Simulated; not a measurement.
**Stack of 1T-CrSe2 under Sc2CCl2 MXene, upper layer turned by 180° in a perpendicular field**

What dipole does a perpendicular field induce in the stack of 1T-CrSe2 under Sc2CCl2 MXene, upper layer turned by 180°? A positive field points along +c.

Method: plane-wave DFT, PBE+U-D3(BJ), built-in PAW, in the first sound run; inputs show where later runs differ.

### 1. The structure

The cell holds 8 atoms: 2 Se, 1 Cr, 2 Cl, 2 Sc and 1 C. Cell: a = 3.218 Å, b = 3.218 Å, c = 55.798 Å, α = 90.0°, β = 90.0°, γ = 120.0°. Regions: layer 1: 1T-CrSe2, 3 atoms (2 Se and 1 Cr); layer 2: Sc2CCl2 MXene, 5 atoms (2 Cl, 2 Sc and 1 C). Vacuum lies along c.

### 2. Relaxing the slab

The starting cell is a guess, so the in-plane lattice and the atoms are relaxed first, with the slab cut off from its images along the normal.

Input file input.yaml:

```yaml
crystal:
  lattice:
    - [3.21804, 0.0, 0.0]
    - [-1.60902, 2.7869043904, 0.0]
    - [0.0, 0.0, 55.7978513938]
  atoms:
    - { symbol: Se, position: [0.6666666667, 0.3333333333, 0.3889038638] }
    - { symbol: Cr, position: [0.0, 0.0, 0.4181946434], spin: 3.0 }
    - { symbol: Se, position: [0.3333333333, 0.6666666667, 0.447485423] }
    - { symbol: Cl, position: [0.0, 0.0, 0.5030431178] }
    - { symbol: Sc, position: [0.6666666667, 0.3333333333, 0.5342564687] }
    - { symbol: C, position: [0.3333333333, 0.6666666667, 0.557069627] }
    - { symbol: Sc, position: [0.0, 0.0, 0.5798827853] }
    - { symbol: Cl, position: [0.6666666667, 0.3333333333, 0.6110961362] }
  periodic: [true, true, false]
magnetization:
  spin_polarized: true
kpoints:
  mp_grid: { grid: [12, 12, 1] }
hamiltonian:
  xc: pbe
  dispersion: d3bj
  hubbard: { sites: [{ species: Cr, l: d, u_eff: 2.0 }] }
scf:
  occupations: { method: fermi_dirac, width: 0.05 }
  convergence: { dr2_threshold: 1.0e-09 }
relax:
  f_tol: 0.004
  max_steps: 90
  cell: {}
output:
  write_potential: true
  write_density: true
  volumetric_format: npy
```

On the command line:

```console
> dft run input.yaml --threads 4 --pin off --max-ram 12288MiB --backend cpu --events-out ev --progress --plain --runs-dir out
```

Numbers of over 12 decimals in the logs are rounded to 6 here.

Log:

```text
Warning: relax.cell: scf.convergence.dr2_threshold = 1e-9 eV is looser than the 1.59469366587e-10 eV advised for a relaxation that steers and ends on the stress (1e-10 eV for each atom of the cell: 8, times the square of relax.cell.stress_2d_tol = 0.05 N/m over 22.4 Å (the atoms' height at the walk's start and 5 Å past either face), 2.232e-2 GPa, over a crystal's default 0.05). What an SCF threshold leaves in a stress goes as its square root, and in the free energy as the threshold itself, and one threshold admits the most on a small cell: [figures from the program's tests cut] Set scf.convergence.dr2_threshold to 1.59469366587e-10 eV or tighter. [rest of the remark cut]
Se: projections on atomic orbitals take those of the free atom [Ar] 3d10 4s2 4p4, of charge +0.00 (hamiltonian.pseudopotentials.projection_atoms); the dataset's partial waves leave at most 2.3e-6 of an orbital's norm unspanned inside its sphere
Cr: projections on atomic orbitals take those of the free atom [Ne] 3s2 3p6 3d5 4s1, of charge +0.00 (hamiltonian.pseudopotentials.projection_atoms); the dataset's partial waves leave at most 7.0e-7 of an orbital's norm unspanned inside its sphere
Cl: projections on atomic orbitals take those of the free atom [Ne] 3s2 3p5, of charge +0.00 (hamiltonian.pseudopotentials.projection_atoms); the dataset's partial waves leave at most 2.1e-7 of an orbital's norm unspanned inside its sphere
Sc: projections on atomic orbitals take those of the free atom [Ne] 3s2 3p6 3d1 4s2, of charge +0.00 (hamiltonian.pseudopotentials.projection_atoms); the dataset's partial waves leave at most 3.7e-7 of an orbital's norm unspanned inside its sphere
C: projections on atomic orbitals take those of the free atom [He] 2s2 2p2, of charge +0.00 (hamiltonian.pseudopotentials.projection_atoms); the dataset's partial waves leave at most 3.7e-9 of an orbital's norm unspanned inside its sphere
Engine: dft, x86_64-unknown-linux-gnu
Pseudopotentials: kind: paw
Pseudopotential: Se, paw, valence charge 16, recommended cutoff 420 eV (normal), Se.paw
Pseudopotential: Cr, paw, valence charge 14, recommended cutoff 420 eV (normal), Cr.paw
Pseudopotential: Cl, paw, valence charge 7, recommended cutoff 420 eV (normal), Cl.paw
Pseudopotential: Sc, paw, valence charge 11, recommended cutoff 420 eV (normal), Sc.paw
Pseudopotential: C, paw, valence charge 4, recommended cutoff 420 eV (normal), C.paw
Functional definition: PBE
  parameter kappa = 0.804
  parameter beta = 0.066725
  exchange = pbe_x(kappa = kappa, mu = beta*pi^2/3)
  correlation = pbe_c(beta = beta)
Crystal: 8 atoms, lattice volume = 500.416 Å³
Basis set: ecut = 420 eV, 9955 PW (Γ), exchange–correlation on 48×48×750 points (8 copies of the dense FFT grid, shifted against one another)
Bands: 54, of which v1, the nominal top of the filled ones, is band 43 counted from 1 (42 counted from 0)
Symmetry: 6 space group operations
Space group: P3m1 (ITA 156), of the structure as read, at distance tolerance 7.9e-5 Å
Magnetic group: BNS 156.49 (UNI 1279), of the structure as read, at distance tolerance 7.9e-5 Å
k-points: 19 of 144 (time reversal used)
Non-local potential: Se, projectors of the file, l = 0: 2, l = 1: 2, l = 2: 3, l = 3: 1
Non-local potential: Cr, projectors of the file, l = 0: 3, l = 1: 2, l = 2: 3, l = 3: 1
Non-local potential: Cl, projectors of the file, l = 0: 2, l = 1: 2, l = 2: 2
Non-local potential: Sc, projectors of the file, l = 0: 3, l = 1: 2, l = 2: 3, l = 3: 1
Non-local potential: C, projectors of the file, l = 0: 2, l = 1: 2, l = 2: 1
PAW form: soft (Blöchl's): semilocal exchange-correlation on the pseudo side does not see the compensation charge
PAW one-centre angular grid: Se, 590 points (default); XC on 64 Gauss nodes
PAW one-centre angular grid: Cr, 590 points (default); XC on 64 Gauss nodes
PAW one-centre angular grid: Cl, 110 points (default); XC on 64 Gauss nodes
PAW one-centre angular grid: Sc, 590 points (default); XC on 64 Gauss nodes
PAW one-centre angular grid: C, 110 points (default); XC on 64 Gauss nodes
Starting moments: Σ|m| = 3 μB on 1 of 8 sites
Initial wavefunctions: pseudopotential atomic-orbital guess
Functional: x = pbe(κ = 0.804, μ = 0.219515), c = pbe(β = 0.066725)
SCF iter   1: F=—  HF=-21016.899294 eV  |F-HF|=—  |Δ(HF+E_count)|=         —  Δρ=7.06e-2 (↑7.06e-2 ↓2.85e-2)  dr2=4.06e2  dr2_m=2.96e0  M=0.493 μB ∫|m|=1.515 μB  β_m=0.30  ethr=3.10e-3  ⟨swp⟩=13.1  Hψ=11442  notcnv=0
preconditioner: auto → none  [metal: Δε(μ)=0.065 eV  Ē_g=8.951 eV  σ=0.050 eV  W_gap=0.31  n_scr=36 (ndim 8)  ℏωp=10.8 eV  f_vac=0.712  D(μ)=2.86/eV (n_scr^D=18)  sad-step TF]
SCF iter   2: F=—  HF=-21011.454948 eV  |F-HF|=—  |Δ(HF+E_count)|=    5.44e0  Δρ=5.01e-2 (↑5.01e-2 ↓3.17e-2)  dr2=5.23e1  dr2_m=5.06e-1  M=2.190 μB ∫|m|=2.764 μB  β_m=1.00  ethr=3.10e-3  ⟨swp⟩=4.9  Hψ=5669  notcnv=0  defer=109
SCF iter   3: F=—  HF=-21243.263150 eV  |F-HF|=—  |Δ(HF+E_count)|=    2.32e2  Δρ=1.20e-1 (↑9.47e-2 ↓1.20e-1)  dr2=3.70e4  dr2_m=2.64e0  M=0.434 μB ∫|m|=0.800 μB  β_m=0.30  ethr=3.10e-3  ⟨swp⟩=33.9  Hψ=45320  notcnv=0  defer=171
SCF iter   4: F=—  HF=-21034.883830 eV  |F-HF|=—  |Δ(HF+E_count)|=    2.08e2  Δρ=7.87e-2 (↑7.87e-2 ↓4.96e-2)  dr2=4.12e3  dr2_m=1.73e0  M=0.481 μB ∫|m|=0.683 μB  β_m=0.30  ethr=3.10e-3  ⟨swp⟩=25.8  Hψ=32845  notcnv=0  defer=163
SCF iter   5: F=—  HF=-21548.016809 eV  |F-HF|=—  |Δ(HF+E_count)|=    5.13e2  Δρ=1.85e-1 (↑1.63e-1 ↓1.85e-1)  dr2=3.69e4  dr2_m=1.40e0  M=0.062 μB ∫|m|=0.182 μB  β_m=0.30  ethr=3.10e-3  ⟨swp⟩=34.8  Hψ=47029  notcnv=3  defer=331
SCF iter   6: F=—  HF=-21013.291860 eV  |F-HF|=—  |Δ(HF+E_count)|=    5.35e2  Δρ=2.27e-2 (↑2.27e-2 ↓1.90e-2)  dr2=7.91e1  dr2_m=3.67e-1  M=1.368 μB ∫|m|=1.603 μB  β_m=1.00  ethr=3.10e-3  ⟨swp⟩=16.6  Hψ=21149  notcnv=0  defer=195
SCF iter   7: F=—  HF=-21008.736021 eV  |F-HF|=—  |Δ(HF+E_count)|=    4.56e0  Δρ=1.15e-2 (↑9.75e-3 ↓1.15e-2)  dr2=8.91e0  dr2_m=1.03e-1  M=1.514 μB ∫|m|=1.911 μB  β_m=1.00  ethr=3.10e-3  ⟨swp⟩=11.3  Hψ=9086  notcnv=0  defer=195
SCF iter   8: F=—  HF=-21008.454655 eV  |F-HF|=—  |Δ(HF+E_count)|=   2.81e-1  Δρ=8.71e-3 (↑7.40e-3 ↓8.71e-3)  dr2=4.90e0  dr2_m=1.65e-1  M=1.906 μB ∫|m|=2.390 μB  β_m=1.00  ethr=3.10e-3  ⟨swp⟩=7.9  Hψ=5248  notcnv=0  defer=142
SCF iter   9: F=—  HF=-21008.144950 eV  |F-HF|=—  |Δ(HF+E_count)|=   3.10e-1  Δρ=9.40e-3 (↑9.40e-3 ↓5.39e-3)  dr2=4.27e0  dr2_m=1.71e-1  M=2.303 μB ∫|m|=2.840 μB  β_m=1.00  ethr=3.10e-3  ⟨swp⟩=4.8  Hψ=3816  notcnv=0  defer=118
[...]
SCF iter  26: F=—  HF=-21007.546574 eV  |F-HF|=—  |Δ(HF+E_count)|=   1.45e-5  Δρ=5.45e-5 (↑5.45e-5 ↓4.45e-5)  dr2=1.16e-4  dr2_m=8.88e-6  M=2.416 μB ∫|m|=3.856 μB  β_m=0.23  ethr=5.96e-7  ⟨swp⟩=2.7  Hψ=2509  notcnv=0  defer=133
SCF iter  27: F=—  HF=-21007.546573 eV  |F-HF|=—  |Δ(HF+E_count)|=   8.92e-7  Δρ=6.34e-5 (↑6.34e-5 ↓2.33e-5)  dr2=2.62e-5  dr2_m=8.56e-6  M=2.416 μB ∫|m|=3.857 μB  β_m=0.24  ethr=1.34e-7  ⟨swp⟩=2.7  Hψ=2625  notcnv=0  defer=132
SCF iter  28: F=—  HF=-21007.546582 eV  |F-HF|=—  |Δ(HF+E_count)|=   9.02e-6  Δρ=2.45e-5 (↑2.45e-5 ↓1.83e-5)  dr2=7.77e-6  dr2_m=2.02e-6  M=2.415 μB ∫|m|=3.860 μB  β_m=0.24  ethr=3.05e-8  ⟨swp⟩=2.9  Hψ=2972  notcnv=0  defer=132
SCF iter  29: F=—  HF=-21007.546586 eV  |F-HF|=—  |Δ(HF+E_count)|=   4.03e-6  Δρ=1.53e-5 (↑1.53e-5 ↓1.09e-5)  dr2=6.38e-7  dr2_m=7.39e-7  M=2.414 μB ∫|m|=3.862 μB  β_m=0.39  ethr=9.04e-9  ⟨swp⟩=2.9  Hψ=3244  notcnv=0  defer=132
SCF iter  30: F=—  HF=-21007.546588 eV  |F-HF|=—  |Δ(HF+E_count)|=   2.50e-6  Δρ=1.25e-5 (↑1.25e-5 ↓7.45e-6)  dr2=2.05e-6  dr2_m=3.29e-7  M=2.414 μB ∫|m|=3.863 μB  β_m=0.39  ethr=7.42e-10  ⟨swp⟩=3.1  Hψ=4117  notcnv=0  defer=133
SCF iter  31: F=—  HF=-21007.546590 eV  |F-HF|=—  |Δ(HF+E_count)|=   1.86e-6  Δρ=4.28e-6 (↑4.28e-6 ↓2.77e-6)  dr2=4.76e-7  dr2_m=3.92e-8  M=2.414 μB ∫|m|=3.864 μB  β_m=0.41  ethr=7.42e-10  ⟨swp⟩=3.2  Hψ=4126  notcnv=0  defer=133
SCF iter  32: F=—  HF=-21007.546590 eV  |F-HF|=—  |Δ(HF+E_count)|=   4.15e-8  Δρ=1.34e-6 (↑1.34e-6 ↓1.18e-6)  dr2=7.58e-8  dr2_m=5.05e-9  M=2.414 μB ∫|m|=3.865 μB  β_m=0.44  ethr=5.54e-10  ⟨swp⟩=2.4  Hψ=2591  notcnv=0  defer=132
SCF iter  33: F=—  HF=-21007.546590 eV  |F-HF|=—  |Δ(HF+E_count)|=   2.72e-8  Δρ=1.08e-6 (↑1.08e-6 ↓1.02e-6)  dr2=2.04e-7  dr2_m=7.53e-10  M=2.414 μB ∫|m|=3.865 μB  β_m=0.30  ethr=8.82e-11  ⟨swp⟩=4.2  Hψ=4060  notcnv=0  defer=132  recentre
SCF iter  34: F=—  HF=-21007.546590 eV  |F-HF|=—  |Δ(HF+E_count)|=   2.15e-8  Δρ=6.14e-7 (↑6.14e-7 ↓5.77e-7)  dr2=1.70e-8  dr2_m=1.18e-9  M=2.414 μB ∫|m|=3.865 μB  β_m=0.28  ethr=8.82e-11  ⟨swp⟩=3.1  Hψ=2632  notcnv=0  defer=132
SCF iter  35: F=—  HF=-21007.546590 eV  |F-HF|=—  |Δ(HF+E_count)|=   1.67e-9  Δρ=3.72e-7 (↑3.72e-7 ↓3.48e-7)  dr2=3.96e-9  dr2_m=4.53e-10  M=2.414 μB ∫|m|=3.865 μB  β_m=0.32  ethr=1.98e-11  ⟨swp⟩=2.9  Hψ=2808  notcnv=0  defer=132
SCF iter  36: F=-21007.546590 eV  HF=-21007.546590 eV  |F-HF|=3.42e-10  |Δ(HF+E_count)|=   4.33e-9  Δρ=1.82e-7 (↑1.75e-7 ↓1.82e-7)  dr2=2.56e-10  dr2_m=1.19e-10  M=2.414 μB ∫|m|=3.865 μB  ethr=1.16e-12  ⟨swp⟩=2.5  Hψ=6157  notcnv=0
WARN: dispersion: an atom stands within reach of a switch of its C6 between two reference coordination numbers of its element: through that C6 alone, e_disp changes by 0.025 eV or more while the distances to its neighbours run over a stretch of 0.05 Å that contains this geometry (sites counted from 0 in the run's list of atoms or, in a supercell that it derives, in that cell's: here a list of 8) — site 1 (Cr): coordination number 6.167 (about 5.92 to 6.41 with every neighbour 0.05 Å farther or nearer), switch near 6.223 between the references 1.827 (weight 0.98) and 10.619 (weight 0.02), e_disp changing by some 0.19 eV. [rest of the remark cut]
SCF 1 converged in 36 iterations: F = -21007.546590 eV  dr2 = 2.56e-10
a single-point calculation of the run's input, under the relaxation's own `scf.mixing.negative_modes` where the relaxation goes by `scf.lower_state_search: light` itself or types `scf.max_iter`, was made at the relaxed geometry, from the atoms, in 36 SCF iterations in all. It converged +0.0 meV from the relaxation's final energy, with moments (-0.25, 2.82, -0.24, 0.00, 0.00, 0.00, 0.00, 0.00 Bohr magnetons, atom by atom), which does not count as lower, and the relaxation's result stands. No further magnetic order was relaxed to its end, and one can end lower (see `relax.adjacent_minimum`).
SCF converged after 6 iterations
Magnetization: 2.4137 μB (44.2069 up, 41.7931 down)
Absolute magnetization: 3.8338 μB (∫|ρ↑−ρ↓|, with the PAW one-centre terms)
Spin contamination: 0.4325 ħ² per cell (⟨S²⟩ above its minimum at these occupations)
Per-site moments (μB) at R_I (Å): [(-0.250393, 1.045550), (2.819616, 1.038538), (-0.241585, 1.038538), (-0.00308275, 1.065180), (5.7780939049445997e-5, 0.960803), (-0.000867405, 0.960741), (-0.000284501, 0.960741), (-5.0218886261540914e-5, 1.067382)]
Free energy (F): -21007.546590 eV
Harris-Foulkes:  -21007.546590 eV  (|F-HF|=2.06e-7)
Internal energy: -21007.533264 eV  (E = F + TS)
E sigma→0 (E₀):  -21007.539927 eV
Entropy (-TS):   -0.013326 eV (-1.666 meV/atom)
Fermi energy:    -5.822449 eV
--- Per-component energies (eV) ---
  E_band       = -2563.010163
  E_kinetic    = 1513.361430
  E_local      = -613479.990624  (includes V_loc(G=0)·N_el)
  E_nonlocal   = -864.075840
  E_hartree    = 305621.808925
  E_xc         = -821.047898
  E_vxc        = -939.004522  (∫ρ·V_xc dr)
  E_hubbard    = 1.292204  (on-site DFT+U / exact-exchange correction)
  E_vhub       = -2.270885  (the Hubbard potential's part of the band-sum identity)
  E_paw        = -8347.109301  (= ΣΔE_a)
  E_vpaw       = -34.654618  (= ΣTr[D̂ρ^β])
  E_aug_tail   = -0.000623  (compensation charges beyond the density's cutoff)
  E_ewald      = 295370.693453
  E_disp       = -2.464992  (pairwise vdW)
  E_smearing   = -0.013326  (= −TS)
  E_closure    = -0.000000  (closes the sum)
  Σ components = -21007.546590   (vs F -21007.546590, Δ=0.00e0)
--- Forces (eV/Å), atoms counted from 1 ---
  atom   1  Se     0.00000000     0.00000000     0.00048202
  atom   2  Cr     0.00000000    -0.00000000    -0.00050123
  atom   3  Se     0.00000000    -0.00000000    -0.00162209
  atom   4  Cl     0.00000000    -0.00000000     0.00020962
  atom   5  Sc     0.00000000     0.00000000     0.00031012
  atom   6  C     -0.00000000     0.00000000    -0.00003077
  atom   7  Sc     0.00000000    -0.00000000     0.00053882
  atom   8  Cl     0.00000000     0.00000000     0.00061805
  max |Σ_I F_I| component: 4.55e-6 eV/Å
--- 2D stress c σ (N/m, compression-positive) ---
       -0.012507      -0.000000       0.000000
       -0.000000      -0.012507       0.000000
        0.000000       0.000000      -0.000000
  P = ½ c Tr σ = -0.0125 N/m
--- Band table (eV; the first three rows and the last of 38) ---
  k-point 0 ↑: bands = [... 39 lower, -6.9662, -6.4471, -6.0431, -6.0431, -4.4113, -4.4113, -3.5483, -3.5483, ... 7 higher]
  k-point 1 ↑: bands = [... 39 lower, -6.8973, -6.4078, -6.2225, -6.1015, -4.7881, -4.4668, -3.6703, -3.4336, ... 7 higher]
  k-point 2 ↑: bands = [... 39 lower, -6.8434, -6.7227, -6.2176, -6.2154, -5.4267, -4.6655, -4.0260, -3.8242, ... 7 higher]
  k-point 18 ↓: bands = [... 39 lower, -7.4247, -7.3998, -6.5627, -3.0285, -2.7464, -2.7436, -2.2932, -2.2894, ... 7 higher]
  the weakly bound empty levels are not read free of the cell's end (hubbard_term)
--- Relaxed structure (19 steps of the walk, 16 accepted, 2 SCFs on fresh bases) ---
  F+E_penalty+E_count = -21007.54659025 eV   max|allowed force component| = 1.623e-3 eV/Å   (the final SCF, on the basis selected at the relaxed cell)
  cell:  # Å, volume = 569.8527 Å³
    - [3.434055, 0, 0]
    - [-1.717027, 2.973979, 0]
    - [0, 0, 55.7978513938]
  atoms:
    - { symbol: Se, position: [0.666667, 0.333333, 0.392188] }
    - { symbol: Cr, position: [2.029164387620665e-17, -9.25185853848912e-17, 0.420489] }
    - { symbol: Se, position: [0.333333, 0.666667, 0.448298] }
    - { symbol: Cl, position: [1.8838164690363743e-17, -9.25185853848912e-17, 0.504205] }
    - { symbol: Sc, position: [0.666667, 0.333333, 0.533855] }
    - { symbol: C, position: [0.333333, 0.666667, 0.555764] }
    - { symbol: Sc, position: [1.450337009276943e-17, -9.25185853848912e-17, 0.577667] }
    - { symbol: Cl, position: [0.666667, 0.333333, 0.607466] }
```

Wall time 12 min (4 threads of AMD EPYC 9R14 (Zen 4), shared host); peak memory 2.1 GiB.

Step by step:

| step | energy less that of the first step (eV) | largest force component (eV/Å) | volume (Å³) |
| --- | --- | --- | --- |
| 1 | 0.0000 | 0.2192 | 500.42 |
| 2 | -0.5142 | 0.9014 | 550.37 |
| 3 | -0.6619 | 2.0903 | 570.03 |
| 4 | 0.2261 | 2.0303 | 623.55 |
| 5 | -0.5830 | 0.8959 | 584.69 |
| 6 | -0.6958 | 0.4999 | 575.34 |
| 7 | -0.6905 | 0.7481 | 563.10 |
| 8 | -0.7391 | 0.4619 | 569.59 |
| 9 | -0.7524 | 0.2309 | 567.98 |
| 10 | -0.7542 | 0.2416 | 568.35 |
| 11 | -0.7555 | 0.0711 | 570.18 |
| 12 | -0.7559 | 0.0612 | 568.75 |
| 13 | -0.7560 | 0.0338 | 569.16 |
| 14 | -0.7560 | 0.0317 | 569.23 |
| 15 | -0.7561 | 0.0209 | 569.35 |
| 16 | -0.7561 | 0.0051 | 569.23 |
| 17 | -0.7561 | 0.0012 | 569.19 |
| 18* | -0.7690 | 0.0007 | 569.19 |
| 19 | -0.7689 | 0.0293 | 570.00 |
| 20 | -0.7690 | 0.0016 | 569.85 |
| 21* | -0.7691 | 0.0016 | 569.85 |
| 21* | -0.7691 | 0.0016 | 569.85 |

Relaxation steps marked * repeat the geometry before them on a plane-wave basis chosen anew for their cell, so energy and pressure can jump there. Relaxation steps 4, 5, 7 were tried and not accepted.

Forces are held to the 6 operations that the run works with; a distortion that breaks them can't arise in this run.

| cell as run | before | after | change |
| --- | --- | --- | --- |
| a (Å) | 3.218 | 3.434 | +6.7 % |
| b (Å) | 3.218 | 3.434 | +6.7 % |

The atoms that moved most (Å, along periodic axes as changes of fractional coordinates times the final cell, across vacuum about the mean position):

| atom | dx | dy | dz | length |
| --- | --- | --- | --- | --- |
| Cl8 | 0.000 | 0.000 | -0.203 | 0.203 |
| Se1 | 0.000 | 0.000 | 0.183 | 0.183 |
| Cr2 | 0.000 | 0.000 | 0.128 | 0.128 |
| Sc7 | 0.000 | 0.000 | -0.124 | 0.124 |
| C6 | 0.000 | 0.000 | -0.073 | 0.073 |
| Cl4 | 0.000 | 0.000 | 0.065 | 0.065 |
| Se3 | 0.000 | 0.000 | 0.045 | 0.045 |
| Sc5 | 0.000 | 0.000 | -0.022 | 0.022 |

This step gave:

* energy at zero smearing: -21007.5399 eV
* total moment: 2.414 μB
* site moments: -0.2504, 2.820, -0.2416, -0.003083, 5.78e-5, -8.67e-4, -2.85e-4, -5.02e-5 μB

Site moment by atom:

| atom | site moment (μB) |
| --- | --- |
| Se1 | -0.25 |
| Cr2 | 2.82 |
| Se3 | -0.24 |
| Cl4 | 0.00 |
| Sc5 | 0.00 |
| C6 | 0.00 |
| Sc7 | 0.00 |
| Cl8 | 0.00 |

The lattice constant a goes from 3.218 to 3.434 Å.

(Part 1 of 4 ends here.)

[Logs are printed without paths, hosts, clocks, repeated set-up lines and the standing remarks that a program may print on its own settings, such as how far it seeks lower states.]

[Hosts, paths, dates, database ids (printed as entryN), source tags and the programs' standing remarks are cut or masked in the printed files.]

[Maps of the electrostatic potential energy from the program leave out the sawtooth potential of an applied field or a dipole correction, so their vacuum need not be flat; planar profiles and work functions include it.]
